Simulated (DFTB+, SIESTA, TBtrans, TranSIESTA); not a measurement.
# Transport through 1,2-ethanediamine between two Cu chains (relaxed at zero bias, lead layers held), part 4 of 6

Aim: how much does the transmission of 1,2-ethanediamine between two Cu chains (relaxed at zero bias, lead layers held) hang on the level of theory, and what does each level cost? The current runs along the third cell vector; the first and last atoms are layers of the leads.

SIESTA 5.4.2, TranSIESTA 5.4.2, TBtrans 5.4.2, DFTB+ 25.1 and DFTB+ 25.1, with a numpy script; PBE, numerical atomic orbitals (DZP), PseudoDojo norm-conserving files converted to PSML; other levels are named step by step (the session's first sound run).

So far, conductance (G₀): step 5 (T(E) at 0 V, case PBE, DZP) 0.0267. Also open channels of the lead: step 5 1.000.

In doubt: a PseudoDojo file used here is known to give poor structures and forces, which bears on pressures, cells, forces and phonons.

### Step 7. Transmission and current under bias, bias 0.3 V

This step: PBE, numerical atomic orbitals (DZP), PseudoDojo norm-conserving files converted to PSML; open system by non-equilibrium Green functions (TBtrans 5.4.2).

The transmission is formed anew from the Hamiltonian under bias, and the current is its integral weighted by the difference of the leads' Fermi functions.

Input file TBT.fdf:

```
TS.Voltage 0.3 eV
%block TBT.k
  1 0 0 0.0
  0 1 0 0.0
  0 0 1 0.0
%endblock TBT.k
%block TBT.Contour.line
  from -2.0125 eV to 2.0125 eV
  delta 0.025 eV
  method mid-rule
%endblock TBT.Contour.line
TBT.T.Bulk true
TBT.DOS.Gf true
TBT.T.Eig 3
TBT.Elecs.Eta 0.0001 eV
TBT.DOS.A true
TBT.Current.Orb true
%include DEV.fdf
```

On the command line:

```
$ OMP_NUM_THREADS=1 mpirun -n 2 tbtrans TBT.fdf > dzp.tbt0.3.out
```

Output:

```text
[set-up: chosen lines alone; mixer, timer, moment and ruler lines and repeats of a warning are left out throughout]
                           *  WELCOME TO TBtrans  *
reinit: Reading from file TBT.fdf
reinit: System Label: DEV
tbt: Number of transport k-points = 1
tbt: Electronic temperature (reference)             =  300.0000 K
tbt: Voltage                                        =    0.3000 Volts
tbt:           >> Electrodes <<
tbt: >> Left
tbt:   Chemical shift                               =    0.150000 eV
tbt:   Electronic temperature                       =  300.000000 K
tbt:   Electrode self-energy imaginary Eta          =  0.1000E-03 eV
tbt: >> Right
tbt:   Chemical shift                               =   -0.150000 eV
tbt:   Electronic temperature                       =  300.000000 K
tbt:   Electrode self-energy imaginary Eta          =  0.1000E-03 eV
ts:              >> TBtrans contour <<
 Left principal cell is perfect!
 Right principal cell is perfect!
Region (16): [A]-device
  [ 5 -- 20 ]
  [ 1 -- 4 ]
  [ 5 -- 6 ]
  [ 21 -- 24 ]
  [ 19 -- 20 ]
Region (4): [TRI] device region
tbt: [memory] sum of electrode and sparse: 1.565 MB
tbt: Estimated file size of DEV.TBT.nc: 11.826 MB
[...]
Currents (ensure entire Fermi function window):
Left -> Right, V [V] / I [A]: 0.300000     V / 0.228779E-06 A
Left -> Right, V [V] / P [W]: 0.300000     V / -.351554E-07 W
```

It took 5.1 s on 2 MPI ranks of Intel Xeon 6975P-C (Granite Rapids), shared host; peak memory 0.22 GiB.

Numbers from this step:

```yaml
transmission_at_the_fermi_level: 0.01813
current: 4.58e-7 A, both spins
```

One spin; bias 0.3 V. The transmission by energy, zero at the mean Fermi level:

| energy (eV) | transmission |
| --- | --- |
| -2.000 | 0.00239 |
| -1.825 | 0.112 |
| -1.800 | 0.0251 |
| -1.600 | 0.0104 |
| -1.575 | 0.209 |
| -1.400 | 0.0195 |
| -1.200 | 0.0153 |
| -1.000 | 0.0272 |
| -0.900 | 0.0310 |
| -0.800 | 0.0203 |
| -0.600 | 0.0192 |
| -0.400 | 0.0194 |
| -0.200 | 0.0283 |
| 0.000 | 0.0181 |
| 0.200 | 0.0161 |
| 0.400 | 0.0140 |
| 0.600 | 0.0137 |
| 0.800 | 0.0144 |
| 1.000 | 0.0158 |
| 1.200 | 0.0182 |
| 1.400 | 0.0219 |
| 1.600 | 0.0279 |
| 1.800 | 0.0379 |
| 2.000 | 0.0572 |

The current is 0.458 μA for both spins, so I/V is 0.0197 G0. TBtrans prints one spin, half of that. By hand: Landauer's sum over the window from -0.15 to 0.15 eV: T at five even points is 0.0215, 0.0193, 0.0181, 0.0219, 0.0175, Simpson's rule gives a mean of 0.0200, and I ≈ 77.48 µS × 0.0200 × 0.3 V = 0.465 μA, with sharp Fermi edges.

### Step 8. The open system under bias, bias 0.6 V

This step: PBE, numerical atomic orbitals (DZP), PseudoDojo norm-conserving files converted to PSML; open system by non-equilibrium Green functions (TranSIESTA 5.4.2).

The bias moves on to 0.6 V from the last converged density.

Input file DEV.fdf:

```
SystemLabel DEV
NumberOfAtoms 24
NumberOfSpecies 4
%block ChemicalSpeciesLabel
  1 29 Cu
  2 7 N
  3 1 H
  4 6 C
%endblock ChemicalSpeciesLabel
LatticeConstant 1.0 Ang
%block LatticeVectors
  9.000000 0.000000 0.000000
  0.000000 9.000000 0.000000
  0.000000 0.000000 32.762800
%endblock LatticeVectors
AtomicCoordinatesFormat Ang
%block AtomicCoordinatesAndAtomicSpecies
  4.500000 4.500000 1.150000 1
  4.500000 4.500000 3.450000 1
  4.500000 4.500000 5.750000 1
  4.500000 4.500000 8.050000 1
  4.518493 4.500025 10.310644 1
  4.520392 4.499853 12.546013 1
  3.975502 4.500065 14.507529 2
  3.350840 5.329473 14.532646 3
  3.350437 3.670576 14.533038 3
  5.534444 5.397316 15.621516 3
  5.534457 3.602761 15.621619 3
  4.871974 4.499951 15.701070 4
  4.128008 4.500122 17.061670 4
  3.465503 3.602723 17.141166 3
  3.465595 5.397273 17.141267 3
  5.649547 3.670719 18.229729 3
  5.649184 5.329600 18.230178 3
  5.024573 4.499814 18.255215 2
  4.479562 4.499803 20.216562 1
  4.481523 4.500037 22.451980 1
  4.500000 4.500000 24.712800 1
  4.500000 4.500000 27.012800 1
  4.500000 4.500000 29.312800 1
  4.500000 4.500000 31.612800 1
%endblock AtomicCoordinatesAndAtomicSpecies
XC.Functional GGA
XC.Authors PBE
PAO.BasisSize DZP
PAO.EnergyShift 0.01 Ry
PAO.SplitNorm 0.15
Mesh.Cutoff 300 Ry
ElectronicTemperature 300 K
Spin non-polarized
MaxSCFIterations 120
SCF.MustConverge true
SCF.DM.Tolerance 0.002
SCF.H.Tolerance 0.03 eV
TS.SCF.DM.Tolerance 0.0001
TS.SCF.H.Tolerance 3.675e-04 Ry
SCF.Mixer.Method Pulay
SCF.Mixer.Weight 0.1
SCF.Mixer.History 4
WriteMullikenPop 1
%block kgrid.MonkhorstPack
  1 0 0 0.0
  0 1 0 0.0
  0 0 5 0.0
%endblock kgrid.MonkhorstPack
%block TS.Elecs
  Left
  Right
%endblock TS.Elecs
%block TS.Elec.Left
  HS ELEC.TSHS
  DM-init bulk
  chemical-potential Left
  semi-inf-direction -A3
  electrode-position 1
  bulk true
  Eta 0.0001 eV
  Out-of-core true
  tbt.Out-of-core false
%endblock TS.Elec.Left
%block TS.Elec.Right
  HS ELEC.TSHS
  DM-init bulk
  chemical-potential Right
  semi-inf-direction +A3
  electrode-position end -1
  bulk true
  Eta 0.0001 eV
  Out-of-core true
  tbt.Out-of-core false
%endblock TS.Elec.Right
%block TS.ChemPots
  Left
  Right
%endblock TS.ChemPots
%block TS.ChemPot.Left
  mu V/2
  contour.eq
    begin
      C-Left
      T-Left
    end
%endblock TS.ChemPot.Left
%block TS.Contour.C-Left
  part circle
  from -130.0 eV + V/2 to -10 kT + V/2
  points 40
  method g-legendre
%endblock TS.Contour.C-Left
%block TS.Contour.T-Left
  part tail
  from prev to inf
  points 10
  method g-fermi
%endblock TS.Contour.T-Left
%block TS.ChemPot.Right
  mu -V/2
  contour.eq
    begin
      C-Right
      T-Right
    end
%endblock TS.ChemPot.Right
%block TS.Contour.C-Right
  part circle
  from -130.0 eV - V/2 to -10 kT - V/2
  points 40
  method g-legendre
%endblock TS.Contour.C-Right
%block TS.Contour.T-Right
  part tail
  from prev to inf
  points 10
  method g-fermi
%endblock TS.Contour.T-Right
TS.Elecs.Neglect.Principal true
TS.Contours.Eq.Pole 2.5 eV
%block TS.Contours.nEq
  neq
%endblock TS.Contours.nEq
%block TS.Contour.nEq.neq
  part line
  from -|V|/2 - 5 kT to |V|/2 + 5 kT
  delta 0.02 eV
  method mid-rule
%endblock TS.Contour.nEq.neq
SaveElectrostaticPotential true
DM.UseSaveDM true
SolutionMethod transiesta
TS.Voltage 0.6 eV
TS.SCF.dQ.Converge false
TS.Contours.nEq.Eta 0.005 eV
```

On the command line:

```
$ OMP_NUM_THREADS=1 mpirun -n 2 siesta DEV.fdf > dzp.scf0.6.out
```

Output:

```text
[...]
initatomlists: Number of atoms, orbitals, and projectors:     24   320   288
siesta: k-grid: Number of k-points = 3
ts: Voltage                                         =    0.6000 Volts
Attempting to read DM, EDM from TSDE file... Succeeded...
InitMesh: MESH = 96 x 96 x 360 = 3317760
[...]
iscf     Eharris(eV)        E_KS(eV)     FreeEng(eV)     dDmax    Ef(eV) dHmax(eV)
[...]
ts-scf:   10   -74636.619599   -74636.609959   -74636.609959  0.000639 -4.007315  0.010031
ts-q:   101.515    75.549     0.437    75.549     0.437 -0.624E-01
[...]
ts-q:   101.515    75.549     0.437    75.549     0.437 -0.622E-01
ts-scf:   13   -74636.617129   -74636.617122   -74636.617122  0.000067 -4.007315  0.003023
[...]
SCF Convergence by DM+H criterion
max |DM_out - DM_in|         :     0.0000673307
max |H_out - H_in|      (eV) :     0.0030225919
     Q(TS) - Q(dev)          :    -0.0621870242
SCF cycle converged after 13 iterations
Total charge                  [Q]  :    253.93781
Excess charge                [dQ]  : -6.21870E-02
siesta:         Total =  -62884.356868
siesta:         Fermi =      -4.007315
dhscf: Vacuum level (max, mean) =    0.396228   -0.490043 eV
Job completed
```

The job ended after 43 s (2 MPI ranks; peak memory 0.83 GiB).

Electrostatic, mean over the points within 1.5 Å of the atoms' projections. The potential energy less that at 0 V, bias 0.6 V by z:

| z (Å) | potential energy less that at 0 V, bias 0.6 V (eV) |
| --- | --- |
| 0 | 0.3 |
| 1 | 0.296 |
| 2 | 0.292 |
| 3 | 0.288 |
| 4 | 0.284 |
| 5 | 0.281 |
| 6 | 0.279 |
| 7 | 0.279 |
| 8 | 0.281 |
| 9 | 0.278 |
| 10 | 0.271 |
| 11 | 0.270 |
| 12 | 0.253 |
| 13 | 0.212 |
| 14 | 0.148 |
| 15 | 0.0862 |
| 16 | 0.0279 |
| 17 | -0.0363 |
| 18 | -0.0934 |
| 19 | -0.157 |
| 20 | -0.220 |
| 21 | -0.259 |
| 22 | -0.270 |
| 23 | -0.271 |
| 24 | -0.279 |
| 25 | -0.280 |
| 26 | -0.279 |
| 27 | -0.280 |
| 28 | -0.283 |
| 29 | -0.286 |
| 30 | -0.290 |
| 31 | -0.294 |
| 32 | -0.299 |

The open region is not held to a fixed charge; it ends 0.062 electron under neutrality, which can shift levels.

### Step 9. Transmission and current under bias, bias 0.6 V

This step: PBE, numerical atomic orbitals (DZP), PseudoDojo norm-conserving files converted to PSML; open system by non-equilibrium Green functions (TBtrans 5.4.2).

Changes to TBT.fdf since step 7:

```diff
@@ -1,2 +1,2 @@
-TS.Voltage 0.3 eV
+TS.Voltage 0.6 eV
 %block TBT.k
```

On the command line:

```
$ OMP_NUM_THREADS=1 mpirun -n 2 tbtrans TBT.fdf > dzp.tbt0.6.out
```

Output:

```text
[set-up: chosen lines alone; mixer, timer, moment and ruler lines and repeats of a warning are left out throughout]
                           *  WELCOME TO TBtrans  *
reinit: Reading from file TBT.fdf
reinit: System Label: DEV
tbt: Number of transport k-points = 1
tbt: Electronic temperature (reference)             =  300.0000 K
tbt: Voltage                                        =    0.6000 Volts
tbt:           >> Electrodes <<
tbt: >> Left
tbt:   Chemical shift                               =    0.300000 eV
tbt:   Electronic temperature                       =  300.000000 K
[...]
tbt:   Electronic temperature                       =  300.000000 K
tbt:   Electrode self-energy imaginary Eta          =  0.1000E-03 eV
ts:              >> TBtrans contour <<
 Left principal cell is perfect!
 Right principal cell is perfect!
Region (16): [A]-device
  [ 5 -- 20 ]
  [ 1 -- 4 ]
  [ 5 -- 6 ]
  [ 21 -- 24 ]
  [ 19 -- 20 ]
Region (4): [TRI] device region
tbt: [memory] sum of electrode and sparse: 1.565 MB
tbt: Estimated file size of DEV.TBT.nc: 11.826 MB
[...]
Currents (ensure entire Fermi function window):
Left -> Right, V [V] / I [A]: 0.600000     V / 0.398802E-06 A
Left -> Right, V [V] / P [W]: 0.600000     V / -.122672E-06 W
```

The job ended after 5.3 s (2 MPI ranks; peak memory 0.23 GiB).

One spin; bias 0.6 V. The transmission by energy, zero at the mean Fermi level:

```
energy (eV)  transmission
     -2.000       0.00391
     -1.975         0.170
     -1.800        0.0146
     -1.600       0.00474
     -1.425         0.298
     -1.400        0.0858
     -1.200        0.0155
     -1.000        0.0198
     -0.800        0.0251
     -0.600        0.0204
     -0.400        0.0203
     -0.200        0.0177
      0.000        0.0159
      0.200        0.0148
      0.400        0.0149
      0.600        0.0141
      0.800        0.0146
      1.000        0.0160
      1.200        0.0183
      1.400        0.0219
      1.600        0.0278
      1.800        0.0378
      2.000        0.0569
```

The current is 0.798 μA for both spins, so I/V is 0.0172 G0. TBtrans prints one spin, half of that.

### Step 10. Self-consistent junction under bias, bias 0.9 V

This step: PBE, numerical atomic orbitals (DZP), PseudoDojo norm-conserving files converted to PSML; open system by non-equilibrium Green functions (TranSIESTA 5.4.2).

The bias moves on to 0.9 V from the last converged density.

Changes to DEV.fdf since step 8:

```diff
@@ -149,3 +149,3 @@
 SolutionMethod transiesta
-TS.Voltage 0.6 eV
+TS.Voltage 0.9 eV
 TS.SCF.dQ.Converge false
```

On the command line:

```
$ OMP_NUM_THREADS=1 mpirun -n 2 siesta DEV.fdf > dzp.scf0.9.out
```

Output:

```text
[...]
initatomlists: Number of atoms, orbitals, and projectors:     24   320   288
siesta: k-grid: Number of k-points = 3
ts: Voltage                                         =    0.9000 Volts
Attempting to read DM, EDM from TSDE file... Succeeded...
InitMesh: MESH = 96 x 96 x 360 = 3317760
[...]
iscf     Eharris(eV)        E_KS(eV)     FreeEng(eV)     dDmax    Ef(eV) dHmax(eV)
[...]
ts-scf:   13   -74636.608741   -74636.601160   -74636.601160  0.000224 -4.007315  0.002809
ts-q:   101.516    75.549     0.436    75.549     0.437 -0.621E-01
[...]
ts-q:   101.516    75.549     0.436    75.549     0.437 -0.622E-01
ts-scf:   16   -74636.603321   -74636.603996   -74636.603996  0.000069 -4.007315  0.001285
[...]
SCF Convergence by DM+H criterion
max |DM_out - DM_in|         :     0.0000687940
max |H_out - H_in|      (eV) :     0.0012854217
     Q(TS) - Q(dev)          :    -0.0621642549
SCF cycle converged after 16 iterations
Total charge                  [Q]  :    253.93784
Excess charge                [dQ]  : -6.21643E-02
siesta:         Total =  -62884.343743
siesta:         Fermi =      -4.007315
dhscf: Vacuum level (max, mean) =    0.546227   -0.489174 eV
Job completed
```

It took 53 s on 2 MPI ranks; peak memory 0.82 GiB.

Electrostatic, mean over the points within 1.5 Å of the atoms' projections. Potential energy less that at 0 V, bias 0.9 V against z:

```csv
z (Å),"potential energy less that at 0 V, bias 0.9 V (eV)"
0,0.450
1,0.444
2,0.438
3,0.432
4,0.427
5,0.422
6,0.418
7,0.418
8,0.421
9,0.416
10,0.407
11,0.405
12,0.381
13,0.319
14,0.224
15,0.132
16,0.0444
17,-0.0523
18,-0.139
19,-0.235
20,-0.330
21,-0.390
22,-0.407
23,-0.408
24,-0.419
25,-0.421
26,-0.419
27,-0.421
28,-0.425
29,-0.430
30,-0.436
31,-0.442
32,-0.448
```

The open region is not held to a fixed charge; it ends 0.062 electron under neutrality, which can shift levels.

### Step 11. Transmission and current under bias, bias 0.9 V

This step: PBE, numerical atomic orbitals (DZP), PseudoDojo norm-conserving files converted to PSML; open system by non-equilibrium Green functions (TBtrans 5.4.2).

Changes to TBT.fdf since step 9:

```diff
@@ -1,2 +1,2 @@
-TS.Voltage 0.6 eV
+TS.Voltage 0.9 eV
 %block TBT.k
```

On the command line:

```
$ OMP_NUM_THREADS=1 mpirun -n 2 tbtrans TBT.fdf > dzp.tbt0.9.out
```

Output:

```text
[set-up: chosen lines alone; mixer, timer, moment and ruler lines and repeats of a warning are left out throughout]
                           *  WELCOME TO TBtrans  *
reinit: Reading from file TBT.fdf
reinit: System Label: DEV
tbt: Number of transport k-points = 1
tbt: Electronic temperature (reference)             =  300.0000 K
tbt: Voltage                                        =    0.9000 Volts
tbt:           >> Electrodes <<
tbt: >> Left
tbt:   Chemical shift                               =    0.450000 eV
tbt:   Electronic temperature                       =  300.000000 K
[...]
tbt:   Electronic temperature                       =  300.000000 K
tbt:   Electrode self-energy imaginary Eta          =  0.1000E-03 eV
ts:              >> TBtrans contour <<
 Left principal cell is perfect!
 Right principal cell is perfect!
Region (16): [A]-device
  [ 5 -- 20 ]
  [ 1 -- 4 ]
  [ 5 -- 6 ]
  [ 21 -- 24 ]
  [ 19 -- 20 ]
Region (4): [TRI] device region
tbt: [memory] sum of electrode and sparse: 1.565 MB
tbt: Estimated file size of DEV.TBT.nc: 11.826 MB
[...]
Currents (ensure entire Fermi function window):
Left -> Right, V [V] / I [A]: 0.900000     V / 0.565003E-06 A
Left -> Right, V [V] / P [W]: 0.900000     V / -.262637E-06 W
```

The job ended after 5 s (2 MPI ranks; peak memory 0.23 GiB).

One spin; bias 0.9 V. The transmission by energy, zero at the mean Fermi level:

energy (eV), transmission and a bar:
```
   -2.000      0.017 #
   -1.900      0.016 #
   -1.800      0.008 
   -1.700      0.008 
   -1.600      0.012 
   -1.500      0.009 
   -1.400      0.008 
   -1.300      0.400 ##############################
   -1.200      0.025 #
   -1.100      0.017 #
   -1.000      0.008 
   -0.900      0.017 #
   -0.800      0.023 #
   -0.700      0.027 #
   -0.600      0.022 #
   -0.500      0.031 ##
   -0.400      0.020 #
   -0.300      0.017 #
   -0.200      0.016 #
   -0.100      0.015 #
    0.000      0.015 #
    0.100      0.015 #
    0.200      0.015 #
    0.300      0.015 #
    0.400      0.020 #
    0.500      0.016 #
    0.600      0.015 #
    0.700      0.015 #
    0.800      0.015 #
    0.900      0.015 #
    1.000      0.016 #
    1.100      0.017 #
    1.200      0.018 #
    1.300      0.020 #
    1.400      0.022 #
    1.500      0.024 #
    1.600      0.028 ##
    1.700      0.032 ##
    1.800      0.037 ##
    1.900      0.045 ###
    2.000      0.056 ####
```

The current is 1.13 μA for both spins, so I/V is 0.0162 G0. TBtrans prints one spin, half of that. By hand: Landauer's sum over the window from -0.45 to 0.45 eV: T at five even points is 0.0221, 0.0159, 0.0147, 0.0150, 0.0164, Simpson's rule gives a mean of 0.0160, and I ≈ 77.48 µS × 0.0160 × 0.9 V = 1.11 μA, with sharp Fermi edges.

### Step 12. Current against voltage

This step: PBE, numerical atomic orbitals (DZP), PseudoDojo norm-conserving files converted to PSML; open system by non-equilibrium Green functions (SIESTA post-processed).

The currents of all voltages are gathered, beside the estimate that a fixed zero-bias T(E) would give.

The current through one cell, both spins by bias:

| bias (V) | self-consistent (μA) | from the zero-bias transmission (μA) |
| --- | --- | --- |
| 0.000 | 0 | 0 |
| 0.300 | 0.458 | 0.563 |
| 0.600 | 0.798 | 0.982 |
| 0.900 | 1.13 | 1.37 |

### Step 13. Self-consistent junction, 0 V, case basis SZ

This step: PBE, numerical atomic orbitals (SZ), PseudoDojo norm-conserving files converted to PSML; open system by non-equilibrium Green functions (TranSIESTA 5.4.2).

Changed here: basis SZ. A smaller basis is cheaper as a rule and a larger one more complete; the conductance shows what that is worth. The electrode was run again at this level first.

Changes to DEV.fdf since step 10:

```diff
@@ -44,3 +44,3 @@
 XC.Authors PBE
-PAO.BasisSize DZP
+PAO.BasisSize SZ
 PAO.EnergyShift 0.01 Ry
@@ -50,3 +50,3 @@
 Spin non-polarized
-MaxSCFIterations 120
+MaxSCFIterations 200
 SCF.MustConverge true
@@ -55,6 +55,6 @@
 TS.SCF.DM.Tolerance 0.0001
-TS.SCF.H.Tolerance 3.675e-04 Ry
+TS.SCF.H.Tolerance 2.205e-04 Ry
 SCF.Mixer.Method Pulay
 SCF.Mixer.Weight 0.1
-SCF.Mixer.History 4
+SCF.Mixer.History 10
 WriteMullikenPop 1
@@ -149,3 +149,3 @@
 SolutionMethod transiesta
-TS.Voltage 0.9 eV
+TS.Voltage 0 eV
 TS.SCF.dQ.Converge false
```

On the command line:

```
$ OMP_NUM_THREADS=1 mpirun -n 2 siesta DEV.fdf > szp.scf0.out
```

Output:

```text
[...]
initatomlists: Number of atoms, orbitals, and projectors:     24   144   288
siesta: k-grid: Number of k-points = 3
ts: Voltage                                         =    0.0000 Volts
Attempting to read DM, EDM from TSDE file... Failed...
Attempting to read DM from file... Failed...
InitMesh: MESH = 96 x 96 x 360 = 3317760
[...]
iscf     Eharris(eV)        E_KS(eV)     FreeEng(eV)     dDmax    Ef(eV) dHmax(eV)
[...]
ts-scf:   17   -74825.082587   -74825.082590   -74825.082590  0.000085 -0.301967  0.010265
[...]
ts-q:   101.723    75.780     0.146    75.780     0.146 -0.206E+00
ts-scf:   20   -74825.082935   -74825.082924   -74825.082924  0.000097 -0.301967  0.000271
[...]
SCF Convergence by DM+H criterion
max |DM_out - DM_in|         :     0.0000966997
max |H_out - H_in|      (eV) :     0.0002714321
     Q(TS) - Q(dev)          :    -0.2055471590
SCF cycle converged after 20 iterations
Total charge                  [Q]  :    253.79445
Excess charge                [dQ]  : -2.05547E-01
siesta:         Total =  -62836.568570
siesta:         Fermi =      -0.301967
dhscf: Vacuum level (max, mean) =    0.056088   -0.481194 eV
Job completed
```

Wall time 81 s (2 MPI ranks); peak memory 0.72 GiB.

This step gave:

- orbitals: 144
- excess charge of the open region: -0.206 e

The open region is not held to a fixed charge; it ends 0.21 electron under neutrality, which is much: levels can be shifted. The largest force on an atom between the electrode layers and over 3 Å from them is 3.6 eV/Å.

[end of part 4 of 6]

[Logs are printed without paths, hosts, clocks, repeated set-up lines and the standing remarks that a program may print on its own settings, such as how far it seeks lower states.]

[Hosts, paths, dates, database ids (printed as entryN), source tags and the programs' standing remarks are cut or masked in the printed files.]

[The hand estimate by Mott's formula is printed only where it lies within 25 % of the full integral.]
